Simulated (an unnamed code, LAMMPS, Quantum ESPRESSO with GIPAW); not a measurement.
# Si5Al6H4O21: from melt to NMR spectrum

Aim: build a small model, relax it by DFT, and compute the NMR parameters of every atom, sorted by its surroundings. The system is a hydrous aluminosilicate glass of 36 atoms, Si5Al6H4O21.

### Step 1. Making the glass

A disordered network takes many picoseconds of dynamics to form, which is cheap only with a classical potential.

5 SiO2, 3 Al2O3, 1 Li2O and 1 Na2O are placed at random in a cube, melted at 3000 K and cooled at 50 K/ps under a pair potential with partial charges, then annealed from 600 K and put through a short minimisation. The parameters are a working set for making starting structures, not a validated force field for this composition.

glass.data reads:

```
glass

36 atoms
5 atom types

0 7.7473 xlo xhi
0 7.7473 ylo yhi
0 7.7473 zlo zhi

Masses

1 28.085 # Si
2 26.982 # Al
3 6.940 # Li
4 22.990 # Na
5 15.999 # O

Atoms # charge

1 1 2.4000 6.7872 7.2914 2.0652
2 1 2.4000 5.1306 5.6056 3.6223
3 1 2.4000 0.5175 1.7423 7.2196
4 1 2.4000 5.9935 1.7073 6.7117
5 1 2.4000 1.2091 5.9926 3.4553
6 2 1.8000 0.0992 4.9812 0.7939
7 2 1.8000 2.2751 2.0486 0.0887
8 2 1.8000 4.5323 2.8629 1.7035
9 2 1.8000 0.1217 7.0533 7.3856
10 2 1.8000 5.6298 5.5371 7.1345
11 2 1.8000 0.2803 3.8919 4.4414
12 3 0.6000 6.0894 3.9691 3.0124
13 3 0.6000 6.0431 6.6446 5.4630
14 4 0.6000 3.3760 4.4402 1.4373
15 4 0.6000 1.6181 1.2638 2.3418
16 5 -1.2000 5.1449 4.6932 5.6174
17 5 -1.2000 5.3232 1.4037 2.8917
18 5 -1.2000 0.8447 7.7096 4.4616
19 5 -1.2000 2.9502 2.3789 3.3155
20 5 -1.2000 5.5678 3.4378 6.9253
21 5 -1.2000 2.6094 2.6427 5.3708
22 5 -1.2000 2.8683 7.2537 0.4771
23 5 -1.2000 3.2040 6.3574 6.1974
24 5 -1.2000 4.7682 0.2404 7.7254
[... 9 lines left out ...]
34 5 -1.2000 4.1894 0.3141 5.9487
35 5 -1.2000 3.6926 4.2813 3.9157
36 5 -1.2000 7.2396 4.8318 6.6359
```

in.glass reads:

```
units metal
atom_style charge
boundary p p p
read_data glass.data
pair_style hybrid/overlay coul/dsf 0.25 8.0 pedone 5.5
pair_coeff * * coul/dsf
pair_coeff 1 1 pedone 0 1 1 20 # Si-Si
pair_coeff 1 2 pedone 0 1 1 20 # Si-Al
pair_coeff 1 3 pedone 0 1 1 20 # Si-Li
pair_coeff 1 4 pedone 0 1 1 20 # Si-Na
pair_coeff 1 5 pedone 0.340554 2.0067 2.1 1 # Si-O
pair_coeff 2 2 pedone 0 1 1 20 # Al-Al
pair_coeff 2 3 pedone 0 1 1 20 # Al-Li
pair_coeff 2 4 pedone 0 1 1 20 # Al-Na
pair_coeff 2 5 pedone 0.361581 1.900442 2.164818 0.9 # Al-O
pair_coeff 3 3 pedone 0 1 1 20 # Li-Li
pair_coeff 3 4 pedone 0 1 1 20 # Li-Na
pair_coeff 3 5 pedone 0.001114 3.429506 2.68136 1 # Li-O
pair_coeff 4 4 pedone 0 1 1 20 # Na-Na
pair_coeff 4 5 pedone 0.023363 1.763867 3.006315 5 # Na-O
pair_coeff 5 5 pedone 0.042395 1.379316 3.618701 22 # O-O
neigh_modify every 1 delay 0 check yes one 4000
minimize 1e-6 1e-6 300 3000
reset_timestep 0
timestep 0.001
velocity all create 3000 325 mom yes rot yes
thermo_style custom step temp pe press vol density
thermo 5000
fix 1 all nvt temp 3000 3000 0.1
run 20000
unfix 1
timestep 0.002
thermo 2250
dump 1 all custom 5400 quench.dump id type xs ys zs
dump_modify 1 sort id
fix 2 all nvt temp 3000 300 0.1
run 27000
unfix 2
undump 1
thermo 2500
fix 3 all npt temp 600 300 0.1 iso 1.0 1.0 1.0
run 15000
unfix 3
fix 4 all box/relax iso 0.0
minimize 1e-10 1e-8 2000 20000
write_dump all custom final.dump id type xs ys zs modify sort id
```

Launch:

```
$ lmp -in in.glass -log none -nocite
```

Numbers of over 12 decimals in the logs are rounded to 6 here.

What it wrote:

```text
LAMMPS
  orthogonal box = (0 0 0) to (7.7473 7.7473 7.7473)
  36 atoms
   Step          Temp          E_pair         E_mol          TotEng         Press
         0   0             -166.17111      0             -166.17111      399551.94
        59   0             -486.62992      0             -486.62992     -44537.243
59 steps with 36 atoms
Minimization stats:
  Stopping criterion = linesearch alpha is zero
  Energy initial, next-to-last, final =
     -166.171108759325  -486.629922056033  -486.629922056033
   Step          Temp          PotEng         Press          Volume        Density
         0   3000          -486.62992     -13361.134      464.99804      2.4931615
      5000   2575.4563     -479.16877     -36177.495      464.99804      2.4931615
     10000   3047.1876     -470.35249     -14939.199      464.99804      2.4931615
     15000   2464.6507     -476.73332     -19656.354      464.99804      2.4931615
     20000   3865.0363     -477.95161     -18375.635      464.99804      2.4931615
20000 steps with 36 atoms
   Step          Temp          PotEng         Press          Volume        Density
     20000   3865.0363     -477.95161     -18375.635      464.99804      2.4931615
     20250   2809.0908     -477.0588       61546.365      464.99804      2.4931615
     22500   2704.2892     -476.08452     -20166.415      464.99804      2.4931615
     24750   3704.1092     -479.04659     -18468.799      464.99804      2.4931615
     27000   2412.1653     -484.04077     -14548.014      464.99804      2.4931615
     29250   1721.3566     -482.42832     -20777.088      464.99804      2.4931615
     31500   1595.1313     -482.73145     -36710.419      464.99804      2.4931615
     33750   1303.4952     -486.93779     -47342.697      464.99804      2.4931615
     36000   1288.6261     -486.4225      -49957.46       464.99804      2.4931615
     38250   909.1917      -488.29814     -4918.739       464.99804      2.4931615
     40500   738.16739     -488.21117      4794.4559      464.99804      2.4931615
     42750   701.71986     -491.60143     -62762.337      464.99804      2.4931615
     45000   386.52602     -491.74692     -25032.65       464.99804      2.4931615
     47000   294.90037     -493.01584     -32802.919      464.99804      2.4931615
27000 steps with 36 atoms
   Step          Temp          PotEng         Press          Volume        Density
     47000   294.90037     -493.01584     -32802.919      464.99804      2.4931615
     47500   660.45713     -491.62254     -528.25309      445.55159      2.6019775
     50000   504.10224     -492.34474     -22130.72       447.72988      2.5893184
     52500   448.72492     -492.55059     -15445.959      454.70224      2.549614
     55000   368.65634     -492.72251     -8368.5503      450.17748      2.5752403
     57500   373.84556     -493.25551     -7320.9078      445.10235      2.6046036
     60000   259.11551     -493.30101     -3784.9724      448.22511      2.5864575
     62000   331.63893     -493.11542      20301.544      444.39423      2.608754
15000 steps with 36 atoms
WARNING: Energy due to 1 extra global DOFs will be included in minimizer energies
   Step          Temp          PotEng         Press          Volume        Density
     62000   331.63893     -493.11542      20301.544      444.39423      2.608754
     62016   331.63893     -493.12701      17107.2        445.25572      2.6037065
16 steps with 36 atoms
Minimization stats:
  Stopping criterion = linesearch alpha is zero
  Energy initial, next-to-last, final =
     -493.115422803828  -493.127005639741  -493.127005639741
```

After the quench: 2 Li and 2 Na replaced by H on a nearby oxygen, under-bonded ones first and one H each.

### Step 2. Relaxing the model

Shieldings move by ppm for hundredths of an ångström, so the atoms must first be relaxed by DFT. Cell and atoms are free. D3 dispersion is added for the weak contacts.

This step: DFT, PBE-D3(BJ), plane waves, PAW, scalar-relativistic, relaxation; PAW set soft_1 (unnamed code).

input.yaml reads:

```yaml
crystal:
  lattice:
    - [7.6360688657, 0.0, 0.0]
    - [0.0, 7.6360688657, 0.0]
    - [0.0, 0.0, 7.6360688657]
  atoms:
    - { symbol: Si, position: [0.678232, 0.104454, 0.510274] }
    - { symbol: Si, position: [0.192211, 0.929362, 0.718662] }
    - { symbol: Si, position: [0.436164, 0.446045, 0.049196] }
    - { symbol: Si, position: [0.103925, 0.815315, 0.341583] }
    - { symbol: Si, position: [0.387052, 0.40304, 0.444627] }
    - { symbol: Al, position: [0.550608, 0.757471, 0.612871] }
    - { symbol: Al, position: [0.493592, 0.809404, 0.231322] }
    - { symbol: Al, position: [0.149286, 0.333604, 0.765951] }
    - { symbol: Al, position: [0.81541, 0.041457, 0.167607] }
    - { symbol: Al, position: [0.940124, 0.612221, 0.653447] }
    - { symbol: Al, position: [0.7748, 0.280223, 0.857267] }
    - { symbol: H, position: [0.541581, 0.215923, 0.914513] }
    - { symbol: H, position: [0.110386, 0.732643, 0.897369] }
    - { symbol: H, position: [0.67495, 0.876853, 0.031305] }
    - { symbol: H, position: [0.912598, 0.221523, 0.329664] }
    - { symbol: O, position: [0.949723, 0.859287, 0.204341] }
    - { symbol: O, position: [0.39415, 0.885026, 0.728223] }
    - { symbol: O, position: [0.362777, 0.377485, 0.236269] }
    - { symbol: O, position: [0.236261, 0.353718, 0.557512] }
    - { symbol: O, position: [0.867472, 0.201419, 0.032035] }
    - { symbol: O, position: [0.546555, 0.26703, 0.482892] }
    - { symbol: O, position: [0.828214, 0.135713, 0.374236] }
    - { symbol: O, position: [0.594028, 0.91434, 0.434734] }
    - { symbol: O, position: [0.072779, 0.778515, 0.783562] }
    - { symbol: O, position: [0.169687, 0.117372, 0.810666] }
    - { symbol: O, position: [0.269655, 0.467345, 0.914013] }
    - { symbol: O, position: [0.571936, 0.338085, 0.939527] }
    - { symbol: O, position: [0.533726, 0.619821, 0.104684] }
    - { symbol: O, position: [0.733984, 0.099651, 0.701604] }
    - { symbol: O, position: [0.602912, 0.967957, 0.085906] }
    - { symbol: O, position: [0.731934, 0.677176, 0.683219] }
    - { symbol: O, position: [0.938216, 0.40068, 0.741161] }
    - { symbol: O, position: [0.272286, 0.806492, 0.215644] }
    - { symbol: O, position: [0.142215, 0.934169, 0.512454] }
    - { symbol: O, position: [0.038996, 0.637553, 0.446911] }
    - { symbol: O, position: [0.446712, 0.603321, 0.476493] }
  symmetry: { detect: false }
kpoints:
  mp_grid: { grid: [2, 2, 2] }
scf:
  occupations: { method: fermi_dirac, width: 0.05 }
hamiltonian:
  xc: pbe
  dispersion: d3bj
  pseudopotentials: { kind: paw, paw: { folder: soft_1 } }
output:
  forces: true
  stress: true
relax:
  f_tol: 0.04
  max_steps: 160
  escape_saddle: false
  cell: { stress_tol: 0.4, fix: [] }
```

Launch:

```
$ dft run input.yaml --threads 8 --pin off --max-ram 14336MiB --backend cpu --events-out ev --progress --plain --runs-dir out
```

What it wrote:

```text
Engine: dft, aarch64-unknown-linux-gnu
Pseudopotentials: kind: paw
Pseudopotential: Si, paw, valence charge 4, recommended cutoff 420 eV (normal), soft_1/Si.paw
Pseudopotential: Al, paw, valence charge 3, recommended cutoff 420 eV (normal), soft_1/Al.paw
Pseudopotential: H, paw, valence charge 1, recommended cutoff 420 eV (normal), soft_1/H.paw
Pseudopotential: O, paw, valence charge 6, recommended cutoff 420 eV (normal), soft_1/O.paw
Functional definition: PBE
  parameter kappa = 0.804
  parameter beta = 0.066725
  exchange = pbe_x(kappa = kappa, mu = beta*pi^2/3)
  correlation = pbe_c(beta = beta)
Crystal: 36 atoms, lattice volume = 445.256 Å³
Basis set: ecut = 420 eV, 8709 PW (Γ), exchange–correlation on 108×108×108 points (8 copies of the dense FFT grid, shifted against one another)
Bands: 120, of which v1, the nominal top of the filled ones, is band 84 counted from 1 (83 counted from 0)
Symmetry: 1 space group operations
k-points: 8
Non-local potential: Si, projectors of the file, l = 0: 2, l = 1: 2, l = 2: 1
Non-local potential: Al, projectors of the file, l = 0: 2, l = 1: 2, l = 2: 1
Non-local potential: H, projectors of the file, l = 0: 2, l = 1: 1
Non-local potential: O, projectors of the file, l = 0: 2, l = 1: 2, l = 2: 1
PAW form: soft (Blöchl's): semilocal exchange-correlation on the pseudo side does not see the compensation charge
PAW one-centre angular grid: Si, 110 points (default); XC on 64 Gauss nodes
PAW one-centre angular grid: Al, 110 points (default); XC on 64 Gauss nodes
PAW one-centre angular grid: H, 110 points (default); XC on 64 Gauss nodes
PAW one-centre angular grid: O, 110 points (default); XC on 64 Gauss nodes
Initial density: superposition of atomic densities (chi_scale 0.1, normalization cell, long waves kept (reshape's long-wave potential 0.08 eV rms))
Initial wavefunctions: pseudopotential atomic-orbital guess
Functional: x = pbe(κ = 0.804, μ = 0.219515), c = pbe(β = 0.066725)
SCF iter   1: F=—  HF=-18442.401672 eV  |F-HF|=—  |Δ(HF+E_count)|=         —  Δρ=1.35e-1  dr2=7.92e1  ethr=3.10e-3  ⟨swp⟩=6.0  Hψ=4306  notcnv=0  defer=66
preconditioner: auto → Resta (q_TF=auto, 2.319 Å⁻¹)  ε∞=2.6  [insulator: Δε(μ)=6.234 eV  Ē_g=17.826 eV  σ=0.050 eV  W_gap=1.00  n_scr=80 (ndim 8)  ℏωp=22.8 eV  f_vac=0.065  D(μ)=0.00/eV (n_scr^D=0)  ε∞_Penn≈2.6]
SCF iter   2: F=—  HF=-18420.292138 eV  |F-HF|=—  |Δ(HF+E_count)|=    2.21e1  Δρ=4.73e-2  dr2=5.08e0  ethr=3.10e-3  ⟨swp⟩=3.4  Hψ=2237  notcnv=0  defer=249
SCF iter   3: F=—  HF=-18419.480524 eV  |F-HF|=—  |Δ(HF+E_count)|=   8.12e-1  Δρ=2.27e-2  dr2=1.67e0  ethr=3.02e-3  ⟨swp⟩=2.2  Hψ=1152  notcnv=0  defer=244
SCF iter   4: F=—  HF=-18419.383168 eV  |F-HF|=—  |Δ(HF+E_count)|=   9.74e-2  Δρ=6.95e-3  dr2=1.57e-1  ethr=9.92e-4  ⟨swp⟩=3.4  Hψ=1292  notcnv=0  defer=244
SCF iter   5: F=—  HF=-18419.358598 eV  |F-HF|=—  |Δ(HF+E_count)|=   2.46e-2  Δρ=1.85e-3  dr2=1.20e-2  ethr=9.32e-5  ⟨swp⟩=2.0  Hψ=1818  notcnv=0  defer=246
SCF iter   6: F=—  HF=-18419.371468 eV  |F-HF|=—  |Δ(HF+E_count)|=   1.29e-2  Δρ=9.53e-4  dr2=2.92e-3  ethr=7.15e-6  ⟨swp⟩=2.0  Hψ=1422  notcnv=0  defer=246
SCF iter   7: F=—  HF=-18419.371446 eV  |F-HF|=—  |Δ(HF+E_count)|=   2.20e-5  Δρ=2.98e-4  dr2=3.27e-4  ethr=1.74e-6  ⟨swp⟩=2.0  Hψ=1386  notcnv=0  defer=246
SCF iter   8: F=—  HF=-18419.371556 eV  |F-HF|=—  |Δ(HF+E_count)|=   1.10e-4  Δρ=8.24e-5  dr2=2.48e-5  ethr=1.95e-7  ⟨swp⟩=2.0  Hψ=1345  notcnv=0  defer=246
SCF iter   9: F=—  HF=-18419.372124 eV  |F-HF|=—  |Δ(HF+E_count)|=   5.68e-4  Δρ=4.81e-5  dr2=7.72e-6  ethr=1.48e-8  ⟨swp⟩=2.0  Hψ=1374  notcnv=0  defer=246
SCF iter  10: F=—  HF=-18419.372124 eV  |F-HF|=—  |Δ(HF+E_count)|=   3.68e-8  Δρ=1.40e-5  dr2=7.33e-7  ethr=4.60e-9  ⟨swp⟩=2.0  Hψ=1341  notcnv=0  defer=246
[...]
E_band       = -744.631852
  E_kinetic    = 4022.273018
  E_local      = -10836.172317  (includes V_loc(G=0)·N_el)
  E_nonlocal   = 1272.001325
  E_hartree    = 4079.538759
  E_xc         = -2061.825126
  E_vxc        = -2396.731814  (∫ρ·V_xc dr)
  E_paw        = -8812.553580  (= ΣΔE_a)
  E_vpaw       = -965.095653  (= ΣTr[D̂ρ^β])
  E_aug_tail   = 0.013351  (compensation charges beyond the density's cutoff)
  E_ewald      = -6084.345348
  E_disp       = -4.559489  (pairwise vdW)
  E_smearing   = -0.000000  (= −TS)
  E_closure    = 0.000000  (closes the sum)
  Σ components = -18425.629408   (vs F -18425.629408, Δ=0.00e0)
--- Forces (eV/Å), atoms counted from 1 ---
  atom   1  Si    -0.00126339     0.00521311     0.00503830
  atom   2  Si    -0.00465279    -0.00514675     0.00294569
  atom   3  Si    -0.00157119    -0.00440595    -0.00431625
  atom   4  Si     0.00455052     0.00307470    -0.00816684
  atom   5  Si     0.00314276     0.00608535    -0.00169834
  atom   6  Al    -0.00926298     0.00015911    -0.00772863
  atom   7  Al     0.00136541     0.00931320    -0.00296474
  atom   8  Al     0.00158828    -0.00206849     0.00028874
  atom   9  Al     0.00392853     0.00337675     0.00037484
  atom  10  Al     0.00099766    -0.00352406    -0.00209455
  atom  11  Al    -0.00074854     0.00580954    -0.00118246
  atom  12  H     -0.00908882    -0.00315826    -0.00191071
  atom  13  H     -0.01833282     0.02223216    -0.02993945
  atom  14  H     -0.00589676     0.00053437     0.00084264
[...]
atom  32  O      0.00124286     0.00402740    -0.00312680
  atom  33  O     -0.00661329    -0.00768254    -0.00377213
  atom  34  O      0.00465707    -0.00691269     0.00052659
  atom  35  O     -0.00015758    -0.00362713     0.00047963
  atom  36  O     -0.00287133    -0.00634132     0.00252109
  max |Σ_I F_I| component: 2.49e-5 eV/Å
--- Stress (GPa, compression-positive) ---
        0.064926      -0.064693       0.201994
       -0.064702       0.003182      -0.009681
        0.201992      -0.009683       0.020289
  P = ⅓ Tr σ = 0.0295 GPa (0.295 kbar)
--- Relaxed structure (46 steps of the walk, 41 accepted, 2 SCFs on fresh bases) ---
  F+E_penalty+E_count = -18425.62940758 eV   max|allowed force component| = 2.994e-2 eV/Å   (the final SCF, on the basis selected at the relaxed cell)
  cell:  # Å, volume = 438.1252 Å³
    - [7.607161, -0.542719, 0.451715]
    - [-0.542719, 7.643795, -0.115271]
    - [0.451715, -0.115271, 7.600802]
  atoms:
    - { symbol: Si, position: [0.658936, 0.119743, 0.480047] }
    - { symbol: Si, position: [0.223704, 0.948816, 0.717311] }
    - { symbol: Si, position: [0.406739, 0.428427, 0.059776] }
    - { symbol: Si, position: [0.119515, 0.826573, 0.357106] }
    - { symbol: Si, position: [0.372661, 0.386945, 0.446576] }
    - { symbol: Al, position: [0.555664, 0.753130, 0.607610] }
    - { symbol: Al, position: [0.525772, 0.757168, 0.239405] }
    - { symbol: Al, position: [0.119184, 0.325819, 0.815440] }
    - { symbol: Al, position: [0.882273, 0.033748, 0.125363] }
    - { symbol: Al, position: [0.914124, 0.643865, 0.680889] }
    - { symbol: Al, position: [0.753751, 0.264696, 0.849713] }
    - { symbol: H, position: [0.419736, 0.191867, 0.881779] }
    - { symbol: H, position: [0.104968, 0.735650, 0.913776] }
    - { symbol: H, position: [0.683949, 0.842481, -0.040364] }
    - { symbol: H, position: [0.896702, 0.302158, 0.326707] }
    - { symbol: O, position: [1.014264, 0.910692, 0.215704] }
    - { symbol: O, position: [0.392832, 0.852530, 0.728377] }
    - { symbol: O, position: [0.314145, 0.340311, 0.248327] }
    - { symbol: O, position: [0.206476, 0.375995, 0.593096] }
    - { symbol: O, position: [0.922853, 0.187021, -0.043058] }
    - { symbol: O, position: [0.506330, 0.241895, 0.478254] }
    - { symbol: O, position: [0.819821, 0.190265, 0.312174] }
    - { symbol: O, position: [0.616090, 0.910357, 0.420448] }
    - { symbol: O, position: [0.057405, 0.796895, 0.822289] }
    - { symbol: O, position: [0.242170, 0.131748, 0.827541] }
    - { symbol: O, position: [0.251527, 0.469296, 0.949270] }
    - { symbol: O, position: [0.522613, 0.273569, 0.940753] }
    - { symbol: O, position: [0.565837, 0.579332, 0.094075] }
    - { symbol: O, position: [0.734548, 0.127441, 0.665105] }
    - { symbol: O, position: [0.676941, 0.906911, 0.076247] }
    - { symbol: O, position: [0.713009, 0.717512, 0.735365] }
    - { symbol: O, position: [0.916099, 0.445120, 0.786152] }
    - { symbol: O, position: [0.305429, 0.788776, 0.251537] }
    - { symbol: O, position: [0.157417, 0.969997, 0.525285] }
    - { symbol: O, position: [-0.00197547, 0.657191, 0.457156] }
    - { symbol: O, position: [0.493628, 0.587752, 0.446514] }
[key lines of the parts left out:]
SCF converged after 4 iterations
Free energy (F): -18425.629408 eV
Fermi energy:    4.721876 eV
```

Elapsed: 2.9 min, on 8 threads of Arm Neoverse V1, shared host; peak memory 2 GiB; 22 min of CPU time.

[end of part 1 of 3]

[Banner, clock, file and message-heading lines were taken out of the pw.x and gipaw.x logs.]

[Logs are printed without paths, hosts, clocks, repeated set-up lines and the standing remarks that a program may print on its own settings, such as how far it seeks lower states.]

[Hosts, paths, dates, database ids (printed as entryN), source tags and the programs' standing remarks are cut or masked in the printed files.]

[Where a shifted k mesh is named, it is that of the shielding runs; field gradients and relaxations by the unnamed code can have run on the unshifted mesh.]

[This study's Quantum ESPRESSO runs used a patched development version (8.0dev).]
